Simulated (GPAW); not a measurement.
SnS (honeycomb monolayer), treated twice.

The cell holds 2 atoms: 1 Sn and 1 S. Cell: a = 3.616 Å, b = 3.616 Å, c = 11.400 Å, α = 90.0°, β = 90.0°, γ = 120.0°. Vacuum lies along c.

```xyz
2
Lattice="3.6156 0.0000 0.0000 -1.8078 3.1312 0.0000 0.0000 0.0000 11.4000" Properties=species:S:1:pos:R:3
Sn    0.0000    2.0874    4.9623
S     1.8078    1.0437    6.4379
```

The structure was relaxed with LDA. The runs that relaxed it are not among those shown.

The first (GPAW, one-shot HSE06 on LDA, PAW, 9×9×1 mesh, static) moved the gap on the mesh from 2.32 eV to 3.11 eV.

**Question.** What gap does the second give (GPAW, G0W0 on LDA, extrapolated in the cutoff, PAW, 9×9×1 mesh, screening to 80 eV, full frequency, Hilbert transform)?

3.90 eV, that is +0.78 eV from the first. The hybrid holds a fixed share of exchange, while G0W0 computes the screening of this system.

These stock PAW sets were not made for GW.

The many-body steps are scalar-relativistic: spin-orbit coupling is not in them.

Wall times in the study that this comes from, which may hold more runs than are used here (GPAW, SnS, 2 atoms, cutoff 450 eV), all on 4 MPI ranks of Arm Neoverse V1, shared host:

| run | level | k-mesh | bands | screening cutoff | frequencies | wall time |
| --- | --- | --- | --- | --- | --- | --- |
| SCF | LDA | 12×12×1 | – | – | – | 7.1 s |
| states at fixed density | LDA | 9×9×1 | 219 | – | – | 64 s |
| hybrid levels | HSE06 on LDA | 9×9×1 | – | – | – | 5 s |
| G0W0 | LDA | 9×9×1 | – | 80 eV | full frequency | 7.7 min |

Each time is that of one step. Some steps read the files of earlier runs, which need not all be listed here.

[Paths, hosts, dates, memory and timing lines, banners, echoed tables and standing remarks are left out of the program output.]

[Logs are printed without paths, hosts, clocks, repeated set-up lines and the standing remarks that a program may print on its own settings, such as how far it seeks lower states.]

[Runs of the session that timed out or met a known fault of the program may be left out.]

[Hosts, paths, dates, database ids (printed as entryN), source tags and the programs' standing remarks are cut or masked in the printed files.]
